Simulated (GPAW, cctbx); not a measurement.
## RbZnBiWO6: deformation density and structure factors from DFT

Aim: compute the bonding part of the density of RbZnBiWO6, find which reflections carry it, and see how it biases an ordinary refinement.

The cell comes from substitution in a known structure type and wasn't matched to any measured phase. All numbers below are calculated.

**1. Find the equilibrium geometry**

The density hangs on the geometry, so cell and atoms are relaxed first, with the symmetry held. The cutoff is set higher than for the density because stress converges slowly with plane waves.

Settings: GPAW 26.7.0, PBE, 900 eV, 3×3×3 k-points, Fermi–Dirac width 0.05 eV, BFGS to 0.03 eV/Å.

```text
cell
1.0
     0.000000000    4.418500000    4.418500000
     4.418500000    0.000000000    4.418500000
     4.418500000    4.418500000    0.000000000
Bi W Rb Zn O
1 1 1 1 6
Direct
0.000000000 0.000000000 0.000000000
0.500000000 0.500000000 0.500000000
0.250000000 0.250000000 0.250000000
0.750000000 0.750000000 0.750000000
0.272000000 0.272000000 0.728000000
0.728000000 0.728000000 0.272000000
0.272000000 0.728000000 0.272000000
0.728000000 0.272000000 0.728000000
0.272000000 0.728000000 0.728000000
0.728000000 0.272000000 0.272000000
```

```console
$ OMP_NUM_THREADS=1 mpirun -n 4 gpaw python run.py > gpaw.log
```

```text
BFGS:    0      -62.036351        1.406770
BFGS:    1      -62.230697        1.249351
BFGS:    2      -62.443739        0.765636
BFGS:    3      -62.497574        0.758322
BFGS:    4      -62.855515        0.510770
BFGS:    5      -63.043877        0.193831
BFGS:    6      -63.067114        0.036498
BFGS:    7      -63.067781        0.002570
cell  5.9596 5.9596 5.9596  60.00 60.00 60.00
volume 149.667 A^3, largest force 0.003 eV/A, largest stress 0.03 GPa
```

The cell moved far, while the k-mesh and basis were chosen for the start, so the final shape may be somewhat biased.

After 7 steps the volume has changed by -13.2 % and the energy by -1.031 eV; the largest stress left is 0.03 GPa. It took 2.5 min on 4 cores of Arm Neoverse V2 (shared host), peak memory 1.8 GiB.

Relaxed structure: F-43m (no. 216), a = 8.4281 Å, b = 8.4281 Å, c = 8.4281 Å, α = 90.00°, β = 90.00°, γ = 90.00°.

| atom | mult. | x | y | z |
| --- | --- | --- | --- | --- |
| Bi1 | 4 | 0 | 0 | 0 |
| W1 | 4 | 1/2 | 0 | 0 |
| Rb1 | 4 | 1/4 | 1/4 | 3/4 |
| Zn1 | 4 | 1/4 | 3/4 | 3/4 |
| O1 | 24 | 1/2 | 0.2290 | 0 |

**2. The all-electron density**

X-rays see the whole electron density, so the PAW density is rebuilt with its core regions. Subtracting spherical free atoms from the same code cancels the cores and leaves the deformation density Δρ, the part due to bonding.

Settings: PBE, 550 eV, 4×4×4 k-points, Fermi–Dirac width 0.05 eV; primitive cell of 10 atoms.

```console
$ OMP_NUM_THREADS=1 mpirun -n 4 gpaw python run.py > gpaw.log
```

```text
|iter:   1|       0s |  -75.027512 | +0.60 |       |
|iter:   2|       1s |  -71.014899 | -0.55 | -0.85 |
|iter:   3|       2s |  -61.955678 | +0.07 | -0.92 |
...
|iter:  10|      11s |  -61.859784c| -6.16 | -4.13c|
|iter:  11|      12s |  -61.859785c| -7.22 | -4.80c|
|iter:  12|      14s |  -61.859785c| -7.98c| -5.34c|
```

```text
grid (70, 70, 70)  electrons 272.000  moved by bonding 2.790 e
deformation density beyond 0.5 A of the nuclei: max 0.276, min -0.229 e/A^3
atom        x       y       z   Voronoi charge  moment
Bi1    0.0000  0.0000  0.0000      0.491       0.00
W 2    0.5000  0.5000  0.5000      0.713       0.00
Rb3    0.7500  0.7500  0.7500      0.135       0.00
Zn4    0.2500  0.2500  0.2500      0.657       0.00
O 5    0.7290  0.2710  0.7290     -0.333       0.00
O 6    0.2710  0.7290  0.2710     -0.333       0.00
O 7    0.2710  0.2710  0.7290     -0.333       0.00
O 8    0.7290  0.7290  0.2710     -0.333       0.00
O 9    0.2710  0.7290  0.7290     -0.333       0.00
O 10   0.7290  0.2710  0.2710     -0.333       0.00
mean inner potential of superposed free atoms 17.667 V
total magnetic moment 0.000 muB
```

Deformation density in a plane through the shortest contact of the W atom at the origin, in 0.01 e/Å³ (clipped at ±99); x from -1.6 to 3.5 Å, y from 2.4 down to -2.4 Å:

```text
 -1   0   3   8  13  10  11   5   0  -1  -1  -1  -1   0   3   9
 -1   0   5  12   .   .  13   6   1  -1  -1  -1  -1   0   3   8
 -1   0   4  12   .   .  16   6   0  -1  -1  -1  -1  -1   0   4
  0  -1   0   7  19  21  11   1  -1   0   0   1   0  -2  -3  -3
  6   3  -5 -12  -6  -3 -11  -8   0   6   6   6   4  -1  -6  -8
 15  15  -4 -16   1   . -14 -11  11  19   .  11  11   4  -5  -1
  .  25   4   0   .   .   6  -3  19  16   .   .  14   7  -3   3
 16  15  -4 -16   0   . -14 -11  10  19   .  12  10   4  -5  -1
  6   3  -5 -12  -6  -3 -11  -8   0   6   6   6   4  -1  -6  -8
  0  -1   0   7  19  21  11   2  -1   0   0   1   0  -2  -4  -3
 -1   0   4  12   .   .  15   6   0  -1  -1  -1  -1  -1   0   4
 -1   0   5  12   .   .  12   6   1  -1  -1  -1  -1   0   3   8
 -1   0   3   9  12  10  11   5   0  -1  -1  -1  -1   0   3   9
```

Atoms in or within 0.15 Å of the plane: W (0.0, 0.0), O (1.9, 0.0), O (0.0, 1.9), O (0.0, -1.9) Å. Dots mark points within about 0.45 Å of a nucleus; large values next to them are atomic features.

O gains most (-0.33 e) and W loses most (+0.71 e); O is the most electronegative element, but the order of the others doesn't follow electronegativity. Such charges fall far short of formal ones, since overlapping free atoms already put density on their neighbours. Along the shortest contact from the W atom at the map's origin, W–O at 1.93 Å, Δρ is +0.07 e/Å³ at the midpoint and highest, +0.27, 1.31 Å from W (points within 0.5 Å of a nucleus left out): little sits at the middle, as in a polar contact, whose build-up shifts to the more electronegative atom. At the midpoints of other shortest contacts it is -0.01 (Bi–O, 2.28 Å), -0.03 (O–O, 2.73 Å) and -0.01 (Rb–O, 2.98 Å) e/Å³. Point values carry grid noise of about 0.01 e/Å³. The run needed 12 iterations, 25 s.

**3. From the density to structure factors**

The Fourier components of Δρ, added to those of the free atoms, give the static X-ray structure factors; the Mott–Bethe relation turns them into the Fourier components V of the potential that fast electrons feel.

```text
static structure factors of the conventional cell: F in electrons, V (Mott-Bethe) in volts
   h  k  l      d  |F| table  |F| free   |F| DFT   change   |V| free  |V| DFT  change %
   1  1  1  4.8660    26.490    26.530    27.555    1.025     0.773    0.485    -37.3
   0  2  0  4.2141   398.001   397.261   398.696    1.435     3.938    3.742     -5.0
   0  2  2  2.9798   730.131   730.029   725.818   -4.211     7.234    7.520      4.0
   1  3  1  2.5412    41.911    42.145    43.332    1.187     0.503    0.453     -9.9
   2  2  2  2.4330   186.526   187.269   180.806   -6.463     0.571    0.278    -51.3
   0  4  0  2.1070   825.483   823.874   828.720    4.846     8.681    8.516     -1.9
   1  3  3  1.9335    55.700    56.184    57.645    1.460     0.737    0.696     -5.6
   0  4  2  1.8846   330.863   330.684   331.750    1.066     2.360    2.331     -1.2
   2  4  2  1.7204   627.561   626.618   626.323   -0.296     4.557    4.563      0.1
   3  3  3  1.6220    66.455    66.934    68.122    1.188     0.942    0.917     -2.6
   1  5  1  1.6220    17.672    18.211    18.030   -0.181     0.446    0.439     -1.6
   0  4  4  1.4899   705.658   704.676   705.608    0.932     6.218    6.202     -0.3
   1  5  3  1.4246    24.010    24.511    24.126   -0.385     0.164    0.170      3.9
   2  4  4  1.4047   294.117   294.203   293.680   -0.524     1.731    1.738      0.5
```

The largest X-ray change is -6.46 e on 222, 3.5 % of |F|. For electrons V goes as (Z − F)/g², so a change of F counts against Z − F, which is small at low angle and wherever the atoms' terms cancel: |V| of 222 moves by -51.3 % (0.57 to 0.28 V) against -3.5 % in |F|. These compare absolute values; so weak a component may also change sign. The tabulated Hartree–Fock atoms differ from the free DFT atoms by up to 1.61 e, so the choice of reference atom matters too.

**4. Convergence**

Cutoff and k-mesh: one is changed at a time, to find what the result needs.

```
         run  ΔF 222 (e)  ΔF 040 (e)  ΔF 022 (e)  q(O) (e)  moved (e)   time
550 eV 4×4×4      -6.463      +4.846      -4.211    -0.333      2.790   25 s
250 eV 4×4×4      -2.901      +0.867      -3.222    -0.296      4.052  9.8 s
350 eV 4×4×4      -5.653      +3.946      -3.999    -0.324      3.071   13 s
750 eV 4×4×4      -6.494      +4.882      -4.226    -0.335      2.789   31 s
550 eV 2×2×2      -6.505      +4.798      -4.196    -0.327      2.770   14 s
550 eV 3×3×3      -6.455      +4.840      -4.195    -0.331      2.783   17 s
```

Within 0.13 e of the base on all three: 550 eV 2×2×2, 550 eV 3×3×3 and 750 eV 4×4×4. The largest error, 3.979 e, comes with 250 eV 4×4×4. The moved charge is off by up to 45 % among these runs. Times are from shared hosts.

**5. What a spherical-atom refinement makes of it**

Routine crystallography fits spherical atoms. To see the bias, intensities are simulated from tabulated atoms plus the DFT change ΔF, so that bonding alone can misfit (6854 reflections of the full sphere, merged to the counts below, to 0.45 Å, 0.5 % proportional noise plus counting noise, assumed isotropic U as listed, Δρ smeared by the mean U) and refined with cctbx over different ranges.

| range | data | R1 | GooF | U Bi1 (true 0.0029) | U W1 (true 0.003) | U Rb1 (true 0.004) | U Zn1 (true 0.0043) | largest shift (Å) | Δρ max, min (e/Å³) |
| --- | --- | --- | --- | --- | --- | --- | --- | --- | --- |
| all data | 392 | 0.0036 | 1.33 | 0.0029 | 0.0030 | 0.0040 | 0.0043 | 0.0003 | 0.28, -0.36 |
| low resolution, d > 0.84 | 78 | 0.0041 | 2.15 | 0.0029 | 0.0029 | 0.0039 | 0.0044 | 0.0036 | 0.14, -0.27 |
| high order, d < 0.75 | 292 | 0.0034 | 1.07 | 0.0029 | 0.0030 | 0.0040 | 0.0043 | 0.0000 | 0.19, -0.20 |
| occupancies free, d > 0.7 | 123 | 0.0032 | 1.58 | 0.0030 | 0.0029 | 0.0040 | 0.0043 | 0.0010 | 0.17, -0.21 |

With all data GooF is 1.33, so the misfit of spherical atoms stands above the noise; the top residual peak lies 0.08 Å from O and 2.01 Å from W, on the atom. No U is off by more than 3 s.u. at low resolution. With Bi1 held at 1 and the scale free, the other occupancies refine to W1 0.998(0.002), Rb1 1.001(0.004), Zn1 0.997(0.003) and O1 1.031(0.006), on sites that are all full: they absorb part of the misfit, and only ratios to the fixed site mean anything.

**6. Answer**

Bonding moves 2.79 e in the primitive cell of RbZnBiWO6 and changes the structure factors of the conventional cell in the table above by at most 6.46 e (222, 3.5 %), and among reflections above 2 % of the strongest by up to 3.9 % (111). The shortest bond, W–O, has Δρ = +0.07 e/Å³ at its midpoint, low for a shared bond; with the charge transfer this is a polar contact. Within 0.13 e of the base on all three: 550 eV 2×2×2, 550 eV 3×3×3 and 750 eV 4×4×4. The largest error, 3.979 e, comes with 250 eV 4×4×4. The moved charge is off by up to 45 % among these runs. With all data GooF is 1.33, so the misfit of spherical atoms stands above the noise. Limits: static density, frozen cores, no spin–orbit coupling.

[Outputs are excerpts: Python notices, other lines and further rows are left out; steps that failed or that the build refused (PBEsol, TPSS) are not shown.]

[Logs are printed without paths, hosts, clocks, repeated set-up lines and the standing remarks that a program may print on its own settings, such as how far it seeks lower states.]
